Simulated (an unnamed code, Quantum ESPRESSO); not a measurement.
# Work function of Ir(100), 5 layers, one monolayer of Co on bridge sites, part 3 of 3

Wanted: work functions and the surface dipole of Ir(100), 5 layers, one monolayer of Co on bridge sites at several levels, with their cost.

Quantum ESPRESSO 7.5; plane-wave DFT, PBE, GBRV ultrasoft pseudopotentials; geometry and cross-check by the unnamed code with PAW datasets.

So far. Step 15 (Self-consistent run, with startingpot = atomic): The message is a late symptom: the SCF loop had diverged, with an estimated accuracy of 3.42e+04 Ry in its last cycle. Step 17 (SCF with pw.x: PW91, GBRV ultrasoft): The upper face goes from 4.353 eV (PBE, GBRV) to 4.377 eV, a change of +0.024 eV.

## Step 21: Self-consistent run, with smearing = fd and degauss = 0.01

How much does a setting matter? One run is repeated with a change.

esm.w0.in reads:

```
&control
  prefix = 'esm.w0'
  outdir = './out'
  pseudo_dir = './pseudo'
  calculation = 'scf'
  tprnfor = .true.
/
&system
  ibrav = 0
  nat = 6
  ntyp = 2
  ecutwfc = 40
  ecutrho = 200
  occupations = 'smearing'
  smearing = 'fd'
  degauss = 0.01
  assume_isolated = 'esm'
  esm_bc = 'bc1'
/
&electrons
  conv_thr = 1e-07
  mixing_beta = 0.4
  electron_maxstep = 120
  mixing_mode = 'local-TF'
/
ATOMIC_SPECIES
  Ir  192.2170  ir_pbe_v1.2.uspp.F.UPF
  Co  58.9332  co_pbe_v1.2.uspp.F.UPF
CELL_PARAMETERS angstrom
  2.71529003980000 0.00000000000000 0.00000000000000
  0.00000000000000 2.71529003980000 0.00000000000000
  0.00000000000000 0.00000000000000 26.68000000000000
ATOMIC_POSITIONS crystal
  Ir  0.000000000000 0.000000000000 -0.181805035141
  Ir  0.500000000000 0.500000000000 -0.109841017141
  Ir  0.000000000000 0.000000000000 -0.037876999141
  Ir  0.500000000000 0.500000000000 0.036416219551
  Ir  0.000000000000 0.000000000000 0.108221843622
  Co  0.500000000000 0.000000000000 0.181805035141
K_POINTS automatic
  10 10 1 0 0 0
```

Command:

```sh
OMP_NUM_THREADS=1 mpirun -n 4 pw.x -nk 4 -in esm.w0.in > esm.w0.out
```

Residual by cycle:

cycle, log10 residual and a bar from the least value:
```
        1        3.6 
        3        4.4 ##########################
        6        4.5 ###########################
        8        4.5 ############################
       11        4.5 ##############################
       13        4.5 #############################
       16        4.3 ########################
       18        4.5 ############################
       21        4.5 ############################
       23        4.5 ##############################
       26        3.8 #####
       28        4.1 ###############
```

The program stopped the run after its cycles had begun.

After 28 cycles the residual stands at 11935, against 21459 at cycle 15 and a least value of 3887.

The message: “c_bands (1): too many bands are not converged”. The message is a late symptom: the SCF loop had diverged, with an estimated accuracy of 1.19e+04 Ry in its last cycle.

## Step 22: Ground state, with ecutwfc = 8 and ecutrho = 56

Another try, with an input changed as a hurried user might.

esm.bad.in reads:

```
&control
  prefix = 'esm.bad'
  outdir = './out'
  pseudo_dir = './pseudo'
  calculation = 'scf'
  tprnfor = .true.
/
&system
  ibrav = 0
  nat = 6
  ntyp = 2
  ecutwfc = 8
  ecutrho = 56
  occupations = 'smearing'
  smearing = 'mv'
  degauss = 0.02
  assume_isolated = 'esm'
  esm_bc = 'bc1'
/
&electrons
  conv_thr = 1e-07
  mixing_beta = 0.4
  electron_maxstep = 100
  mixing_mode = 'local-TF'
/
ATOMIC_SPECIES
  Ir  192.2170  ir_pbe_v1.2.uspp.F.UPF
  Co  58.9332  co_pbe_v1.2.uspp.F.UPF
CELL_PARAMETERS angstrom
  2.71529003980000 0.00000000000000 0.00000000000000
  0.00000000000000 2.71529003980000 0.00000000000000
  0.00000000000000 0.00000000000000 26.68000000000000
ATOMIC_POSITIONS crystal
  Ir  0.000000000000 0.000000000000 -0.181805035141
  Ir  0.500000000000 0.500000000000 -0.109841017141
  Ir  0.000000000000 0.000000000000 -0.037876999141
  Ir  0.500000000000 0.500000000000 0.036416219551
  Ir  0.000000000000 0.000000000000 0.108221843622
  Co  0.500000000000 0.000000000000 0.181805035141
K_POINTS automatic
  10 10 1 0 0 0
```

Command:

```sh
OMP_NUM_THREADS=1 mpirun -n 4 pw.x -nk 4 -in esm.bad.in > esm.bad.out
```

Residual by cycle:

cycle, log10 residual and a bar from the least value:
```
        1        3.7 ##############################
        6        3.4 #############################
       11        2.4 ##########################
       16        2.2 ##########################
       21        1.5 ########################
       26        0.2 ####################
       31       -0.4 ###################
       36       -0.7 ##################
       41       -2.8 ############
       46       -3.3 ###########
       51       -5.2 #####
       56       -7.0
```

The SCF loop closed, but a setting was changed on purpose, so the numbers serve as a test and not as the result.

The fault put into the input: a cutoff far too low (system.ecutwfc = 8 and system.ecutrho = 56).

Beside the run it was changed from:

| quantity | this run | unchanged run | difference |
| --- | --- | --- | --- |
| vacuum line at the upper end of the cell, over the Fermi level (eV) | 21.18 | 4.353 | 17 |
| vacuum line at the lower end of the cell, over the Fermi level (eV) | 16.54 | 5.538 | 11 |
| free energy (eV) | -14620.16 | -16423.79 | 1804 |
| SCF iterations | 56 | 23 |  |

The free energy moves by +3e+05 meV an atom.

This run starts from superposed atoms, the unchanged one from a saved density, so their iteration counts don't compare.

Levels move by up to 16830 meV, so the change matters at the level of the results.

## Step 23: A check by hand

In the first self-consistent run, on its own zero, the Fermi level is 7.077 eV and the upper vacuum level 11.423 eV: φ = 11.423 − (7.077) = 4.346 eV.

The dipole of 0.2341 D is 0.0487 e Å (1 D = 0.20819 e Å). A dipole layer steps the potential by e p/(ε₀A), with e/ε₀ = 180.95 V Å: 180.95 × 0.0487 / 7.373 = 1.196 eV, against 1.196 eV between the two work functions.

## Step 24: Results

```
work function of the covered face, PBE, GBRV : 4.35 eV
work function of the bare face, PBE, GBRV    : 5.54 eV
covered face by ESM                          : 4.35 eV
dipole along the normal                      : 0.0487 e·Å
covered face by unnamed                      : 4.33 eV
```

In words: At the first level (PBE, GBRV ultrasoft) the work function comes to 4.35 eV on the upper face and 5.54 eV on the lower. The Co layer ends 1.96 Å above the top metal plane and lowers the work function by 1.20 eV against the bare face. This is the step −180.95 p/A = -1.20 eV of the slab's dipole p = 0.04874 e Å, which the dipole correction builds in. The bare face is held at bulk positions, so it is no relaxed clean surface. ESM differs from the periodic treatment by +7 meV on the upper face and -4 meV on the lower. Over the levels tried, the uncorrected run apart, the upper face spans 4.32 eV (QE PBE SPMS norm-conserving, ESM bc1) to 4.51 eV (QE vdW-DF-cx GBRV ultrasoft, ESM bc1). Without a correction the vacuum potential slopes by 90 meV/Å, so no single vacuum level can be read. Quantum ESPRESSO and the unnamed code give 4.35 and 4.33 eV for the upper face, which agree. The unnamed code ran with Fermi-Dirac smearing of 0.1 eV against cold smearing of 0.02 Ry, which alone can move a level by some tens of meV. With 10×10 points and so few layers the values hold to some 0.05 to 0.1 eV. The slab is cut at a tabulated measured bulk lattice constant, given to two decimals. A full 1×1 monolayer may not be the stable structure at this coverage. Spin-orbit coupling is left out; depending on the atoms that carry the levels of interest, it can split and shift them by tenths of an eV to an eV or more. The runs have no spin polarisation, although Co can carry a moment.

[Logs are printed without paths, hosts, clocks, repeated set-up lines and the standing remarks that a program may print on its own settings, such as how far it seeks lower states.]

[Hosts, paths, dates, database ids (printed as entryN), source tags and the programs' standing remarks are cut or masked in the printed files.]

[Maps of the electrostatic potential energy from the unnamed code leave out the sawtooth potential of an applied field or a dipole correction, so their vacuum need not be flat; planar profiles and work functions include it.]
